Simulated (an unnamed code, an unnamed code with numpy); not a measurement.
# Band extrema and thermoelectric coefficients of ZnCd3Te4 (ordered alloy, x = 0.25, cubic ordering, run in its primitive cell, cell built by hand)

How do electrons and holes move in ZnCd3Te4 (ordered alloy, x = 0.25, cubic ordering, run in its primitive cell, cell built by hand)? Find the band edges, their curvature and the transport coefficients against doping.

Program: the unnamed code. Level of theory: DFT r2SCAN, scalar-relativistic, plane waves, PAW; PAW set soft_1. Results are calculated unless marked as measured.

This is a report of a sequence of runs, with most program output left out.

The structure was built from a prototype and need not be the compound's stable phase.

## Step 1: Set-up

The structure is cubic, space group P-43m (No. 215). Conventional cell: a = 6.387 Å, b = 6.387 Å, c = 6.387 Å, α = 90.00°, β = 90.00°, γ = 90.00°. Nearest to Zn lie 4 Te at 2.77 Å. Cd has 4 Te at 2.77 Å nearest. Nearest to Te lie 1 Zn at 2.77 Å and 3 Cd at 2.77 Å. Farther neighbours and most contacts between anions are not listed.

## Step 2: A first look on a coarse mesh

A coarse mesh with broad smearing shows cheaply whether there is a gap and how far the cell is from rest. The later settings follow from it.

Input file input.yaml:

```yaml
crystal:
  lattice:
    - [6.38725, 0.0, 0.0]
    - [0.0, 6.38725, 0.0]
    - [0.0, 0.0, 6.38725]
  atoms:
    - { symbol: Zn, position: [0.0, 0.0, 0.0] }
    - { symbol: Cd, position: [0.0, 0.5, 0.5] }
    - { symbol: Cd, position: [0.5, 0.0, 0.5] }
    - { symbol: Cd, position: [0.5, 0.5, 0.0] }
    - { symbol: Te, position: [0.25, 0.25, 0.25] }
    - { symbol: Te, position: [0.25, 0.75, 0.75] }
    - { symbol: Te, position: [0.75, 0.25, 0.75] }
    - { symbol: Te, position: [0.75, 0.75, 0.25] }
kpoints:
  mp_grid: { grid: [4, 4, 4] }
hamiltonian:
  xc: r2scan
  pseudopotentials: { kind: paw, paw: { folder: soft_1 } }
scf:
  occupations: { method: gaussian, width: 0.1 }
output:
  forces: true
  stress: true
  eigenvalues: true
```

Run with:

```
> dft run input.yaml --threads 4 --pin off --max-ram 9216MiB --backend cpu --events-out ev --progress --plain --runs-dir out
```

Elapsed: 19 s, on 4 threads of Intel Xeon at 2.50GHz (Skylake/Cascade Lake), shared host; peak memory 1.2 GiB.

This step gave:

- free energy: -56114.2608 eV
- pressure: 1.659 GPa
- energy per atom: -7014.2826 eV
- volume per atom: 32.57 Å³/atom
- VBM k: 0, 0, 0
- CBM k: 0, 0, 0
- gap on the ground-state mesh: 1.334 eV
- direct gap on the ground-state mesh: 1.334 eV

Force by atom:

| atom | x (eV/Å) | y (eV/Å) | z (eV/Å) | size |
| --- | --- | --- | --- | --- |
| Zn1 | 0.000 | 0.000 | 0.000 | 0.000 |
| Cd2 | 0.000 | 0.000 | 0.000 | 0.000 |
| Cd3 | 0.000 | 0.000 | 0.000 | 0.000 |
| Cd4 | 0.000 | 0.000 | 0.000 | 0.000 |
| Te5 | -0.516 | -0.516 | -0.516 | 0.895 |
| Te6 | -0.516 | 0.516 | 0.516 | 0.895 |
| Te7 | 0.516 | -0.516 | 0.516 | 0.895 |
| Te8 | 0.516 | 0.516 | -0.516 | 0.895 |

The cell starts compressed (1.7 GPa), and the mesh shows a gap of 1.33 eV.

## Step 3: Relaxing the structure

Band edges move by tens of meV for each per cent of volume, so cell and ions are relaxed before anything is read from the bands.

Edit input.yaml of step 2 so:

```diff
@@ -20,3 +20,3 @@
 scf:
-  occupations: { method: gaussian, width: 0.1 }
+  occupations: { method: gaussian, width: 0.02 }
 output:
@@ -25 +25,6 @@
   eigenvalues: true
+relax:
+  adjacent_minimum: "off"
+  f_tol: 0.005
+  max_steps: 80
+  cell: { stress_tol: 0.05 }
```

Wall time 96 s (4 threads); peak memory 1.3 GiB.

Step by step:

| step | energy less that of the first step (eV) | largest force component (eV/Å) | pressure (GPa) | volume (Å³) |
| --- | --- | --- | --- | --- |
| 1 | 0.0000 | 0.5165 | 1.66 | 260.58 |
| 2 | -0.1361 | 0.3765 | -0.63 | 272.52 |
| 3 | -0.2459 | 0.0260 | -0.22 | 269.29 |
| 4 | -0.2477 | 0.0050 | -0.04 | 268.14 |
| 5* | -0.2498 | 0.0049 | -0.04 | 268.14 |

Relaxation steps marked * repeat the geometry before them on a plane-wave basis chosen anew for their cell, so energy and pressure can jump there.

The run keeps the 24 symmetry operations that it works with, so distortions that break them were not tested.

| conventional cell, symmetrised | before | after | change |
| --- | --- | --- | --- |
| a (Å) | 6.387 | 6.448 | +1.0 % |
| b (Å) | 6.387 | 6.448 | +1.0 % |
| c (Å) | 6.387 | 6.448 | +1.0 % |
| volume (Å³/atom) | 32.57 | 33.52 | +2.9 % |

The atoms that moved most (Å, as changes of fractional coordinates times the final cell):

| atom | dx | dy | dz | length |
| --- | --- | --- | --- | --- |
| Te5 | -0.068 | -0.068 | -0.068 | 0.118 |
| Te6 | -0.068 | 0.068 | 0.068 | 0.118 |
| Te7 | 0.068 | -0.068 | 0.068 | 0.118 |
| Te8 | 0.068 | 0.068 | -0.068 | 0.118 |

Numbers from this step:

* free energy: -56114.5106 eV
* pressure: -0.03646 GPa
* energy per atom: -7014.3138 eV
* volume per atom: 33.52 Å³/atom
* gap on the ground-state mesh: 1.259 eV
* direct gap on the ground-state mesh: 1.259 eV

The relaxation ends with a largest force component of 0.0049 eV/Å and a pressure of -0.04 GPa.

## Step 4: Tighter thresholds

The runs that follow take small differences, which need a base closer to rest than an ordinary relaxation gives.

Input file input.yaml:

```yaml
crystal:
  lattice:
    - [6.4484101242, 0.0, 0.0]
    - [0.0, 6.4484101242, 0.0]
    - [0.0, 0.0, 6.4484101242]
  atoms:
    - { symbol: Zn, position: [0.0, 0.0, 0.0] }
    - { symbol: Cd, position: [0.0, 0.5, 0.5] }
    - { symbol: Cd, position: [0.5, 0.0, 0.5] }
    - { symbol: Cd, position: [0.5, 0.5, 0.0] }
    - { symbol: Te, position: [0.239461392, 0.239461392, 0.239461392] }
    - { symbol: Te, position: [0.239461392, 0.760538608, 0.760538608] }
    - { symbol: Te, position: [0.760538608, 0.239461392, 0.760538608] }
    - { symbol: Te, position: [0.760538608, 0.760538608, 0.239461392] }
kpoints:
  mp_grid: { grid: [4, 4, 4] }
hamiltonian:
  xc: r2scan
  pseudopotentials: { kind: paw, paw: { folder: soft_1 } }
scf:
  occupations: { method: fixed }
output:
  forces: true
  stress: true
  eigenvalues: true
relax:
  adjacent_minimum: "off"
  f_tol: 0.001
  max_steps: 60
  cell: { stress_tol: 0.01 }
```

Elapsed: 81 s, on 4 threads; peak memory 1.3 GiB; 4.9 min of CPU time.

Little changed from the start: no atom moved by 0.005 Å and no cell edge by 0.1 %.

This step gave:

| Property | Result |
| --- | --- |
| pressure | 4.56e-4 GPa |
| volume per atom | 33.49 Å³/atom |
| gap on the ground-state mesh | 1.262 eV |
| direct gap on the ground-state mesh | 1.262 eV |

## Step 5: Band mesh and path

Transport needs the bands over the whole zone. They are solved at fixed density on 8×8×8 points, with empty bands.

Input file input.yaml:

```yaml
crystal:
  lattice:
    - [6.4464878229, 0.0, 0.0]
    - [0.0, 6.4464878229, 0.0]
    - [0.0, 0.0, 6.4464878229]
  atoms:
    - { symbol: Zn, position: [0.0, 0.0, 0.0] }
    - { symbol: Cd, position: [0.0, 0.5, 0.5] }
    - { symbol: Cd, position: [0.5, 0.0, 0.5] }
    - { symbol: Cd, position: [0.5, 0.5, 0.0] }
    - { symbol: Te, position: [0.2393625284, 0.2393625284, 0.2393625284] }
    - { symbol: Te, position: [0.2393625284, 0.7606374716, 0.7606374716] }
    - { symbol: Te, position: [0.7606374716, 0.2393625284, 0.7606374716] }
    - { symbol: Te, position: [0.7606374716, 0.7606374716, 0.2393625284] }
kpoints:
  mp_grid: { grid: [4, 4, 4] }
  band_path:
    path:
      - [[0.0, 0.0, 0.0], [0.0, 0.5, 0.0], [0.5, 0.5, 0.0], [0.0, 0.0, 0.0], [0.5, 0.5, 0.5], [0.0, 0.5, 0.0]]
      - [[0.5, 0.5, 0.5], [0.5, 0.5, 0.0]]
    npoints: 8
hamiltonian:
  xc: r2scan
  pseudopotentials: { kind: paw, paw: { folder: soft_1 } }
scf:
  occupations: { method: gaussian, width: 0.01 }
  n_extra_bands: 14
output:
  eigenvalues: true
  boltztrap: { nscf_kmesh: [8, 8, 8] }
checkpoint:
  read: start.run
  write: ck
  compress: false
  write_wavefunctions: false
  write_every: 100000
```

Run time: 86 s. Hardware: 4 threads; peak memory 1.6 GiB.

Electronic bands along the path, in eV, zero at the Fermi level of the run; v1 is the highest filled band, c1 the lowest empty one:

| point | v4 | v3 | v2 | v1 | c1 | c2 | c3 | c4 |
| --- | --- | --- | --- | --- | --- | --- | --- | --- |
| Γ | -2.45 | -0.63 | -0.63 | -0.63 | 0.63 | 2.17 | 2.17 | 2.30 |
| halfway | -2.27 | -1.79 | -0.98 | -0.98 | 1.80 | 2.28 | 2.62 | 2.90 |
| X | -1.81 | -1.81 | -1.58 | -1.58 | 2.45 | 2.73 | 3.09 | 3.15 |
| halfway | -2.05 | -2.03 | -1.45 | -1.37 | 2.79 | 2.88 | 3.31 | 3.38 |
| M | -1.52 | -1.52 | -1.49 | -1.19 | 2.63 | 2.79 | 3.07 | 3.07 |
| halfway | -2.23 | -2.12 | -1.37 | -0.80 | 2.06 | 2.56 | 2.94 | 2.97 |
| Γ | -2.45 | -0.63 | -0.63 | -0.63 | 0.63 | 2.17 | 2.17 | 2.30 |
| halfway | -2.03 | -1.95 | -1.04 | -1.04 | 1.74 | 2.62 | 2.62 | 2.74 |
| R | -1.35 | -1.35 | -1.25 | -1.25 | 1.39 | 1.60 | 1.60 | 1.60 |
| halfway | -1.67 | -1.63 | -1.58 | -1.43 | 2.22 | 2.39 | 2.95 | 2.98 |
| X | -1.81 | -1.81 | -1.58 | -1.58 | 2.45 | 2.73 | 3.09 | 3.15 |
| jump to R | -1.35 | -1.35 | -1.25 | -1.25 | 1.39 | 1.60 | 1.60 | 1.60 |
| halfway | -1.50 | -1.50 | -1.43 | -1.21 | 2.08 | 2.22 | 2.35 | 2.35 |
| M | -1.52 | -1.52 | -1.49 | -1.19 | 2.63 | 2.79 | 3.07 | 3.07 |

The path shows a direct gap of 1.26 eV (valence top at Γ, conduction bottom at Γ).

## Step 6: Effective masses

Central differences along 13 directions give the curvature at each extremum. Two step lengths are used, which the caption names.

input.yaml, the sections that differ from step 5:

```yaml
kpoints:
  mp_grid: { grid: [4, 4, 4] }
output:
  eigenvalues: true
  eigenstates:
    kpoints:
      - [0.0, 0.0, 0.0]
      - [0.008207923, 0.0, 0.0]
      - [0.0, 0.008207923, 0.0]
      - [0.0, 0.0, 0.008207923]
      - [0.005803878, 0.005803878, 0.0]
      - [0.005803878, -0.005803878, 0.0]
      - [0.005803878, 0.0, 0.005803878]
      - [0.005803878, 0.0, -0.005803878]
      [... 151 more points cut here ...]
# crystal, hamiltonian, scf, checkpoint: as in step 5
```

The job ended after 4.1 min (4 threads; peak memory 2.7 GiB; 16 min of CPU time).

Numbers from this step:

* gap: 1.262 eV
* least direct gap at the extrema: 1.262 eV

Principal masses from central differences at 0.008 and 0.03 1/Å; none where several bands meet, where no mass tensor could be fitted or where the gap at the point is too small for a parabola. Band extrema:

| band | point | k1 | k2 | k3 | valleys in the zone | degeneracy | E - E_VBM (eV) | direct gap there (eV) | m1 (m_e) | m2 (m_e) | m3 (m_e) | DOS mass of one valley (m_e) | conductivity mass (m_e) | non-parabolicity (1/eV) |
| --- | --- | --- | --- | --- | --- | --- | --- | --- | --- | --- | --- | --- | --- | --- |
| conduction | Γ | 0 | 0 | 0 | 1 | 1 | 1.262 | 1.262 | 0.094 | 0.094 | 0.094 | 0.094 | 0.094 | 0.87 |
| conduction | R | -0.5 | -0.5 | -0.5 | 1 | 1 | 2.02 | 2.64 | 0.237 | 0.237 | 0.237 | 0.237 | 0.237 | - |
| valence | Γ | 0 | 0 | 0 | 1 | 3 | 0 | 1.262 | - | - | - | - | - | - |

Cartesian directions of the cell. Directional masses, by row:

| band | point | branch from the edge | offset from the edge (eV) | m along 100 (m_e) | m along 010 (m_e) | m along 001 (m_e) | m along 110 (m_e) | m along 101 (m_e) | m along 011 (m_e) | m along 111 (m_e) |
| --- | --- | --- | --- | --- | --- | --- | --- | --- | --- | --- |
| conduction | Γ | 1 | 0 | 0.094 | 0.094 | 0.094 | 0.094 | 0.094 | 0.094 | 0.094 |
| conduction | R | 1 | 0 | 0.237 | 0.237 | 0.237 | 0.237 | 0.237 | 0.237 | 0.237 |
| valence | Γ | 1 | 0 | 0.57 | 0.57 | 0.57 | 3.05 | 3.05 | 3.05 | 1.25 |
| valence | Γ | 2 | 0 | 0.57 | 0.57 | 0.57 | 0.57 | 0.57 | 0.57 | 1.25 |
| valence | Γ | 3 | 0 | 0.0961 | 0.0961 | 0.0961 | 0.0845 | 0.0845 | 0.0845 | 0.0813 |

Band alignment, in eV, zero at the valence-band maximum:

|  | energy (eV) |
| --- | --- |
| conduction Γ | 1.26 |
| conduction R | 2.02 |
| valence Γ | 0.00 |
| valence Γ | 0.00 |
| valence Γ | 0.00 |

The refined gap is 1.262 eV, within a few meV of the value on the ground-state mesh. The valence top is threefold here, which spin–orbit coupling would split.

## Step 7: Transport from the interpolated bands

The bands are interpolated by star functions and summed on a fine mesh. With rigid bands and one relaxation time τ, the Seebeck coefficient is free of τ and the conductivities scale with it.

This step: DFT r2SCAN, scalar-relativistic, plane waves, PAW; PAW set soft_1 (unnamed code with numpy post-processing).

Numbers from this step:

```yaml
hole_density_of_states_mass_at_300_k: 1.55 m_e, all valleys
electron_density_of_states_mass_at_300_k: 0.106 m_e, all valleys; rough where light
gap_used: 1.262 eV
```

(Continued in part 2 of 2.)

[Launcher and loader lines and one remark on files are left out of these logs.]

[Logs are printed without paths, hosts, clocks, repeated set-up lines and the standing remarks that a program may print on its own settings, such as how far it seeks lower states.]

[Hosts, paths, dates, database ids (printed as entryN), source tags and the programs' standing remarks are cut or masked in the printed files.]
